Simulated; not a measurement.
Al5GaSb6 (zincblende [001] superlattice), computed twice by G0W0.

The cell holds 12 atoms: 1 Ga, 6 Sb and 5 Al. Its edges and angles: a = 4.317 Å, b = 4.317 Å, c = 18.248 Å, α = 90.0°, β = 90.0°, γ = 90.0°. It derives from GaSb. Regions: GaSb, 2 atoms (1 Ga and 1 Sb); AlSb, 10 atoms (5 Al and 5 Sb). The structure's axis is c.

```xyz
12
Lattice="4.3172 0.0000 0.0000 0.0000 4.3172 0.0000 0.0000 0.0000 18.2479" Properties=species:S:1:pos:R:3 pbc="T T T"
Ga    0.0000    0.0000    0.7576
Sb    2.1586    0.0000    2.2598
Al    2.1586    2.1586    3.7818
Sb    0.0000    2.1586    5.3061
Al    0.0000    0.0000    6.8308
Sb    2.1586    0.0000    8.3560
Al    2.1586    2.1586    9.8813
Sb    0.0000    2.1586   11.4066
Al    0.0000    0.0000   12.9317
Sb    2.1586    0.0000   14.4562
Al    2.1586    2.1586   15.9805
Sb    0.0000    2.1586   17.5034
```

The structure was relaxed with LDA. The runs that relaxed it are not among those shown. Spin-orbit coupling is left out unless a run names it.

The first (start LDA, 4×4×2 mesh, 1418 empty bands, screening to 150 eV, PAW set soft_1 files; 1 × NVIDIA H100 80GB HBM3 (shared by 6 runs) with 3 threads of AMD EPYC 7R13 (Zen 3), shared host) gave, on its mesh: starting gap 0.93 eV, G0W0 gap 1.44 eV, RPA ε∞ (mean) 16.82, 4.7 min.

Question: The second changes empty bands from 1418 to 358 and screening cutoff (eV) from 150.0 to 60. What does it give?

It gave: starting gap 0.93 eV, G0W0 gap 1.26 eV, RPA ε∞ (mean) 16.81, 54 s. The G0W0 gap moves by −0.18 eV, +0.00 eV from the start and −0.18 eV from the correction.

Limits: not at the basis limit; no spin-orbit coupling; coarse k mesh.

[Paths, hosts, dates, memory and timing lines, banners, echoed tables and standing remarks are left out of the program output.]

[Logs are printed without paths, hosts, clocks, repeated set-up lines and the standing remarks that a program may print on its own settings, such as how far it seeks lower states.]

[Runs of the session that timed out or met a known fault of the program may be left out.]

[Cells called generated may have been cut or substituted from an entry of the Crystallography Open Database or the Materials Project.]

[Hosts, paths, dates, database ids (printed as entryN), source tags and the programs' standing remarks are cut or masked in the printed files.]
